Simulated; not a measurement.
# 1T-CaCl2 monolayer in a perpendicular field, part 3 of 3

Aim: how the 1T-CaCl2 monolayer screens a field along its normal, and what the field does to its bands. A positive field points along +c.

Plane-wave DFT, PBE-D3(BJ), built-in PAW (the session's first sound run).

So far, gap along the path (eV): step 3 (atoms held, field 0) 5.79; step 5 (field -0.05 V/Å) 5.79; step 6 (field 0.1 V/Å) 5.79; step 7 (field 0.2 V/Å) 5.79; step 8 (field 0.3 V/Å) 5.78.

### 9. Response, atoms held

This step: plane-wave DFT, PBE-D3(BJ), built-in PAW; response to a field along the normal, atoms held.

The dipoles give the slope, and the difference of two potentials shows where the field is screened.

Numbers from this step:

```
equivalent conductor thickness p/(ε₀AE) : 3.627 Å
distance between the outer atoms        : 2.840 Å
```

Table of dipole of the cell by applied field:

```
applied field (V/Å)  dipole of the cell (e·Å)
             -0.050                   -0.0144
              0.000                    4.9e-7
              0.050                    0.0144
              0.100                    0.0288
              0.200                    0.0575
              0.300                    0.0863
```

Local field over the applied field, running mean. From the potentials at -0.05 and 0.05 V/Å; running mean over 2.5 Å. The local field over applied field by z:

```
z (Å)  local field over applied field
 4.05                           1.000
 4.49                           1.000
 4.92                           0.999
 5.35                           0.997
 5.79                           0.992
 6.22                           0.976
 6.66                           0.939
 7.09                           0.864
 7.53                           0.751
 7.96                           0.622
 8.39                           0.496
 8.83                           0.393
 9.26                           0.326
 9.70                           0.296
10.13                           0.289
10.71                           0.289
11.14                           0.296
11.58                           0.326
12.01                           0.393
12.45                           0.496
12.88                           0.622
13.31                           0.751
13.75                           0.864
14.18                           0.939
14.62                           0.976
15.05                           0.992
15.48                           0.997
15.92                           0.999
16.35                           1.000
16.79                           1.000
```

Electrons, planar mean, per unit field. Induced electron density against z:

z (Å), induced electron density (e/Å³ per V/Å) and a bar from the least value:
```
     4.05    0.00000 ###############
     4.34    0.00000 ###############
     4.78    0.00000 ###############
     5.07    0.00000 ###############
     5.50    0.00002 ###############
     5.79    0.00003 ###############
     6.08    0.00007 ###############
     6.51    0.00020 ################
     6.80    0.00039 #################
     7.09    0.00073 ##################
     7.53    0.00170 #######################
     7.81    0.00264 ###########################
     8.25    0.00328 ##############################
     8.54    0.00222 #########################
     8.83    0.00111 ####################
     9.26   -0.00008 ###############
     9.55   -0.00072 ############
     9.84   -0.00109 ##########
    10.28   -0.00035 #############
    10.56    0.00035 #################
    11.00    0.00109 ####################
    11.29    0.00072 ##################
    11.58    0.00008 ###############
    12.01   -0.00111 ##########
    12.30   -0.00222 #####
    12.59   -0.00328 
    13.02   -0.00264 ###
    13.31   -0.00170 #######
    13.75   -0.00073 ############
    14.04   -0.00039 #############
    14.33   -0.00020 ##############
    14.76   -0.00007 ###############
    15.05   -0.00003 ###############
    15.34   -0.00002 ###############
    15.77    0.00000 ###############
    16.06    0.00000 ###############
    16.50    0.00000 ###############
    16.79    0.00000 ###############
```

The smaller of the gaps on the path and on the k-mesh, counted as 0 under 0.03 eV; in a wide-gap layer a fall can come from a state in the tilted vacuum. The gap stays at 5.79 eV for applied field from -0.05 to 0.3 V/Å.

By hand: between -0.05 and 0.05 V/Å the dipole changes by 0.02875 e·Å, a slope of 0.2875 e·Å²/V. A perfect conductor of thickness t has p = ε₀AEt, so t = 180.95 × 0.2875 / 14.346 = 3.63 Å (e/ε₀ = 180.95 V·Å, A in Å²).

The induced dipole is that of a conductor 3.63 Å thick.

### 10. Varying the input: hamiltonian.xc = "rpbe"

This step: plane-wave DFT, PBE-D3(BJ), built-in PAW, but for the change named below.

A run with a changed input: it repeats the earlier run at 0.05 V/Å with hamiltonian.xc from pbe to rpbe.

Input file input.yaml:

```yaml
crystal:
  lattice:
    - [4.0700978654, 0.0, 0.0]
    - [-2.0350489327, 3.5248081474, 0.0]
    - [0.0, 0.0, 20.8395368108]
  atoms:
    - { symbol: Cl, position: [0.6666666667, 0.3333333333, 0.431871403] }
    - { symbol: Ca, position: [0.0, 0.0, 0.5] }
    - { symbol: Cl, position: [0.3333333333, 0.6666666667, 0.568128597] }
kpoints:
  mp_grid: { grid: [12, 12, 1] }
  band_path:
    path: [[0, 0, 0], [0.5, 0, 0], [0.33333333, 0.33333333, 0], [0, 0, 0]]
    npoints: 16
hamiltonian:
  xc: rpbe
  dispersion: d3bj
scf:
  occupations: { method: fermi_dirac, width: 0.05 }
  convergence: { dr2_threshold: 1.0e-10 }
efield:
  axis: 3
  dipole_correction: true
  ramp_position: 0.97
  ramp_width: 0.06
  amplitude: 0.05
output:
  write_potential: true
  write_density: true
  volumetric_format: npy
```

On the command line:

```console
> dft run input.yaml --threads 2 --pin off --max-ram 3072MiB --backend cpu --events-out ev --progress --plain --runs-dir out
```

Numbers of over 12 decimals in the logs are rounded to 6 here.

Log:

```text
[...]
Crystal: 3 atoms, lattice volume = 298.971 Å³
Basis set: ecut = 420 eV, 5841 PW (Γ)
Bands: 16, of which v1, the nominal top of the filled ones, is band 12 counted from 1 (11 counted from 0)
Symmetry: 6 space group operations
k-points: 19 of 144 (time reversal used)
[...]
SCF iter   1: F=—  HF=-3997.507269 eV  |F-HF|=—  |Δ(HF+E_count)|=         —  Δρ=1.50e-2  dr2=1.20e0  ethr=3.10e-3  p=0.018 e·Å  D=1.10e-2 V/Å  ΔV_dip=-0.23 eV  dr2_dipole=4.12e-5  V_vac-E_F(+/−)=6.88/6.16 eV  ⟨swp⟩=11.9  Hψ=2734  notcnv=0
[...]
SCF iter  11: F=-3997.303482 eV  HF=-3997.303482 eV  |F-HF|=5.41e-11  |Δ(HF+E_count)|=   1.05e-9  Δρ=1.08e-7  dr2=3.03e-11  ethr=1.00e-12  p=0.014 e·Å  D=8.66e-3 V/Å  ΔV_dip=-0.18 eV  dr2_dipole=2.58e-13  V_vac-E_F(+/−)=5.51/4.75 eV  ⟨swp⟩=4.6  Hψ=922  notcnv=0
SCF 1 converged in 11 iterations: F = -3997.303482 eV  dr2 = 3.03e-11
[...]
SCF converged after 11 iterations
Free energy (F): -3997.303482 eV
[...]
Internal energy: -3997.303482 eV  (E = F + TS)
E sigma→0 (E₀):  -3997.303482 eV
Fermi energy:    -2.439941 eV
Dipole field:    D = 0.008665 V/Å  (p = 0.014316 e·Å, saw-weighted, corrected)
Work function:   not extracted (applied field tilts the vacuum); planar V_es + V_field profile in the machine report
[...]
--- Band table (eV; the first three rows and the last of 19) ---
  k-point 0: bands = [... 8 lower, -6.3062, -5.5688, -5.5385, -5.5385, 0.9237, 1.1752, 1.1752, 1.7053]
  k-point 1: bands = [... 8 lower, -6.2990, -5.6463, -5.5695, -5.5222, 1.0471, 1.1521, 1.2496, 1.7165]
  k-point 2: bands = [... 8 lower, -6.2784, -5.8994, -5.6532, -5.4593, 0.9426, 1.4529, 1.5135, 1.7475]
  k-point 18: bands = [... 8 lower, -6.7241, -6.0697, -5.9093, -5.8802, 1.4367, 1.6325, 1.6347, 2.7822]
```

Elapsed: 11 s, on 2 threads of Arm Neoverse V1, shared host; peak memory 0.45 GiB; 21 s of CPU time.

Numbers from this step:

* gap on the k-mesh: 5.944 eV
* dipole along the normal: 0.01432 e·Å
* gap along the path: 5.942 eV
* smallest direct gap along the path: 6.196 eV
* gap, the smaller of path and mesh: 5.942 eV

Electronic bands along the path, in eV, zero at the Fermi level of the run, which the smearing sets inside the gap:

```
  point  band 9  band 10  band 11  band 12  band 13  band 14  band 15  band 16
      Γ   -3.87    -3.13    -3.10    -3.10     3.36     3.62     3.62     4.15
halfway   -3.81    -3.68    -3.33    -3.03     3.22     4.17     4.21     4.34
      M   -3.68    -3.60    -3.46    -3.40     2.93     4.47     4.74     5.30
halfway   -3.90    -3.67    -3.44    -3.41     3.28     4.30     4.43     5.16
      K   -4.28    -3.63    -3.47    -3.44     3.88     4.07     4.07     5.22
halfway   -3.85    -3.72    -3.42    -3.05     3.46     3.74     4.50     4.59
      Γ   -3.87    -3.13    -3.10    -3.10     3.36     3.62     3.62     4.15
```

The electronic bands as a text plot (rows in eV, shown from -4.8 to 4.1 only):

```
    4.0 |+   ++++++                   +++++++++          +++    +
    3.6 |+++++++                     ++      ++++++++++++++++++++
    3.2 |++     ++++++++        +++++                          ++
    2.8 |               ++++++++
    2.5 |
    2.1 |
    1.7 |
    1.3 |
    1.0 |
    0.6 |
    0.2 |
   -0.1 |
   -0.5 |
   -0.9 |
   -1.3 |
   -1.6 |
   -2.0 |
   -2.4 |
   -2.8 |
   -3.1 |*******************                   ******************
   -3.5 |    ***********************************************
   -3.9 |********************  ******          ******************
   -4.2 |      *******************************************
   -4.6 |******     ********************  **********      *******
         Γ                   M           K                      Γ
```

```
                               quantity  this run  earlier run  difference
          dipole along the normal (e·Å)   0.01432      0.01438     -6.1e-5
                gap along the path (eV)     5.942        5.793        0.15
smallest direct gap along the path (eV)     6.196        6.054        0.14
                 gap on the k-mesh (eV)     5.944        5.795        0.15
```

What moves beyond 0.01 in its unit (for the dipole 0.5 % and 5e-5 e·Å): gap along the path (+0.149 eV), gap on the k-mesh (+0.149 eV) and smallest direct gap along the path (+0.142 eV).

### 11. Varying the input: efield.amplitude = -0.2

This step: plane-wave DFT, PBE-D3(BJ), built-in PAW.

Another changed input: it repeats the earlier run at 0.05 V/Å with efield.amplitude from 0.05 to -0.2.

input.yaml, as its differences from that of step 10:

```diff
@@ -15,3 +15,3 @@
 hamiltonian:
-  xc: rpbe
+  xc: pbe
   dispersion: d3bj
@@ -25,3 +25,3 @@
   ramp_width: 0.06
-  amplitude: 0.05
+  amplitude: -0.2
 output:
```

Log:

```text
[...]
Crystal: 3 atoms, lattice volume = 298.971 Å³
Basis set: ecut = 420 eV, 5841 PW (Γ)
Bands: 16, of which v1, the nominal top of the filled ones, is band 12 counted from 1 (11 counted from 0)
Symmetry: 6 space group operations
k-points: 19 of 144 (time reversal used)
[...]
SCF iter   1: F=—  HF=-3983.766673 eV  |F-HF|=—  |Δ(HF+E_count)|=         —  Δρ=1.44e-2  dr2=1.14e0  ethr=3.10e-3  p=-0.073 e·Å  D=-4.41e-2 V/Å  ΔV_dip=0.92 eV  dr2_dipole=6.09e-4  V_vac-E_F(+/−)=5.21/8.03 eV  ⟨swp⟩=12.0  Hψ=2762  notcnv=0
[...]
SCF iter  11: F=-3983.511636 eV  HF=-3983.511636 eV  |F-HF|=3.41e-11  |Δ(HF+E_count)|=  6.48e-10  Δρ=1.05e-7  dr2=1.98e-11  ethr=1.00e-12  p=-0.058 e·Å  D=-3.48e-2 V/Å  ΔV_dip=0.73 eV  dr2_dipole=2.15e-13  V_vac-E_F(+/−)=3.76/6.77 eV  ⟨swp⟩=4.4  Hψ=890  notcnv=0
SCF 1 converged in 11 iterations: F = -3983.511636 eV  dr2 = 1.98e-11
[...]
SCF converged after 11 iterations
Free energy (F): -3983.511636 eV
[...]
Internal energy: -3983.511636 eV  (E = F + TS)
E sigma→0 (E₀):  -3983.511636 eV
Fermi energy:    -2.585956 eV
Dipole field:    D = -0.034812 V/Å  (p = -0.057517 e·Å, saw-weighted, corrected)
Work function:   not extracted (applied field tilts the vacuum); planar V_es + V_field profile in the machine report
[...]
--- Band table (eV; the first three rows and the last of 19) ---
  k-point 0: bands = [... 8 lower, -6.3964, -5.6420, -5.6028, -5.6028, 0.6526, 0.9900, 0.9900, 1.4968]
  k-point 1: bands = [... 8 lower, -6.3895, -5.7156, -5.6344, -5.5932, 0.7930, 0.9464, 1.0659, 1.5140]
  k-point 2: bands = [... 8 lower, -6.3700, -5.9758, -5.7192, -5.5290, 0.7299, 1.2661, 1.2736, 1.5585]
  k-point 18: bands = [... 8 lower, -6.7971, -6.1522, -6.0298, -5.9160, 1.2478, 1.4397, 1.4494, 2.6586]
```

The job ended after 11 s (2 threads; peak memory 0.44 GiB).

This step gave:

```
gap on the k-mesh                  : 5.790 eV
dipole along the normal            : -0.05752 e·Å
gap along the path                 : 5.788 eV
smallest direct gap along the path : 6.047 eV
gap, the smaller of path and mesh  : 5.788 eV
```

Electronic bands along the path, in eV, zero at the Fermi level of the run, which the smearing sets inside the gap:

```
  point  band 9  band 10  band 11  band 12  band 13  band 14  band 15  band 16
      Γ   -3.81    -3.06    -3.02    -3.02     3.24     3.58     3.58     4.08
halfway   -3.75    -3.61    -3.25    -2.95     3.15     4.15     4.17     4.30
      M   -3.66    -3.49    -3.42    -3.30     2.86     4.45     4.74     5.34
halfway   -3.87    -3.59    -3.41    -3.30     3.22     4.27     4.40     5.18
      K   -4.21    -3.57    -3.44    -3.33     3.83     4.03     4.04     5.24
halfway   -3.81    -3.65    -3.34    -2.97     3.41     3.69     4.45     4.55
      Γ   -3.81    -3.06    -3.02    -3.02     3.24     3.58     3.58     4.08
```

The electronic bands as a text plot (rows in eV, shown from -4.8 to 4.1 only):

```
    3.9 |+   ++++++                    ++++++++          ++++   +
    3.5 |++++++                      ++      ++++++++++++++++++++
    3.2 |+++   +++++++++         ++++                          ++
    2.8 |               +++++++++
    2.4 |
    2.0 |
    1.7 |
    1.3 |
    0.9 |
    0.6 |
    0.2 |
   -0.2 |
   -0.5 |
   -0.9 |
   -1.3 |
   -1.6 |
   -2.0 |
   -2.4 |
   -2.8 |       ***                                    ***
   -3.1 |****************************       *********************
   -3.5 |      *********************************************
   -3.9 |*****************     *******       ********************
   -4.2 |      *********************************************
   -4.6 |******      *******************    *******         *****
         Γ                   M           K                      Γ
```

```
                               quantity  this run  earlier run  difference
          dipole along the normal (e·Å)  -0.05752      0.01438      -0.072
                gap along the path (eV)     5.788        5.793     -0.0047
smallest direct gap along the path (eV)     6.047        6.054     -0.0067
                 gap on the k-mesh (eV)     5.790        5.795     -0.0047
```

The applied field differs, and the slope found earlier predicts a dipole of -0.0575 e·Å; this run gives -0.0575 e·Å, in line with it.

### 12. Summary of results

```yaml
gap_without_field: 5.79 eV
ionisation_energy_upper_face: 8.22 eV
electron_affinity_upper_face: 2.42 eV
equivalent_conductor_thickness_atoms_held: 3.63 Å
```

The induced dipole equals that of a perfect conductor 3.63 Å thick, while the outer atoms lie 2.84 Å apart; an out-of-plane ε follows only once a thickness t is chosen, by 1 − 1/ε = 3.63 Å / t. The gap goes from 5.79 eV to 5.78 eV at 0.3 V/Å. Semilocal functionals give gaps that are too small, and excitons are not included.

[Logs are printed without paths, hosts, clocks, repeated set-up lines and the standing remarks that a program may print on its own settings, such as how far it seeks lower states.]

[Hosts, paths, dates, database ids (printed as entryN), source tags and the programs' standing remarks are cut or masked in the printed files.]

[Maps of the electrostatic potential energy from the program leave out the sawtooth potential of an applied field or a dipole correction, so their vacuum need not be flat; planar profiles and work functions include it.]
